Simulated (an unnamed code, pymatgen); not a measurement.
# From a powder pattern to the unit cell

The list is the powder pattern of one crystalline phase, taken with neutrons of λ = 2.0775 Å. It contains Pt, Co and P. Its calculated density is 9.43 g/cm³.

Simulated with pymatgen: kinematic powder neutron diffraction, constant wavelength, bound coherent scattering lengths of natural elements, Lorentz factor 1/(sin² θ cos θ), nuclear scattering alone; no thermal factor. Listed are lines of intensity 0.5 or more between 5° and 80°.

2θ in degrees (relative intensity): 23.121 (5.6), 39.832 (20), 41.596 (20), 46.560 (48), 47.257 (1.6), 54.042 (35), 63.472 (100), 72.316 (80), 73.913 (13), 77.089 (4.3)

Q: What are the crystal system, the lattice parameters and the possible space groups?

The lines index on hexagonal axes, where 1/d² = 4(h² + hk + k²)/(3a²) + l²/c². Least squares over the listed lines gives 4/(3a²) = 0.107543 and 1/c² = 0.009305 Å⁻².

| 2θ (°) | 1/d² obs | hkl | 1/d² calc |
| --- | --- | --- | --- |
| 23.121 | 0.03722 | 002 | 0.03722 |
| 39.832 | 0.10754 | 100 | 0.10754 |
| 41.596 | 0.11685 | 101 | 0.11685 |
| 46.560 | 0.14477 | 102 | 0.14476 |
| 47.257 | 0.14888 | 004 | 0.14888 |
| 54.042 | 0.19129 | 103 | 0.19129 |
| 63.472 | 0.25642 | 104 | 0.25643 |
| 72.316 | 0.32263 | 110 | 0.32263 |
| 73.913 | 0.33499 | 006 | 0.33499 |
| 77.089 | 0.35985 | 112 | 0.35985 |

Cell: a = 3.5211 Å, c = 10.3666 Å; volume 111.3 Å³.

In the true structure no condition holds for general hkl: the lattice is primitive. Further conditions: hhl: l=2n (conditions on zones mark glide planes, those on rows screw axes). Absences alone leave P31c, P-31c, P6_3mc, P-62c and P6_3/mmc; intensities must choose among them.

The cell's mass is ρV/1.6605 = 632 u, which 2 × CoP2Pt (315.96 u each) matches.

The pattern was computed from this structure, CoP₂Pt, P6_3/mmc (no. 194):

```
site  atom    x    y       z
  2b    Pt    0    0     3/4
  2a    Co    0    0     1/2
  4f     P  1/3  2/3  0.4009
```

The structure is made up (other elements in a known structure type) and was relaxed with DFT (PBE) in that symmetry; it need not be stable.

Wall times of the underlying runs (CoP2Pt), all on 4 threads of Intel Xeon Platinum 8581C at 2.10GHz (Emerald Rapids), shared host:

| program | run | level | atoms | k-mesh | cutoff | wall time |
| --- | --- | --- | --- | --- | --- | --- |
| pymatgen | neutron powder pattern | – | – | – | – | 1.3 s |
| unnamed code | cell relaxation | PBE, spin-polarised | 8 | 9×9×3 | 420 eV | 44 s |

[Logs are printed without paths, hosts, clocks, repeated set-up lines and the standing remarks that a program may print on its own settings, such as how far it seeks lower states.]

[A formula made up here can match a known compound.]
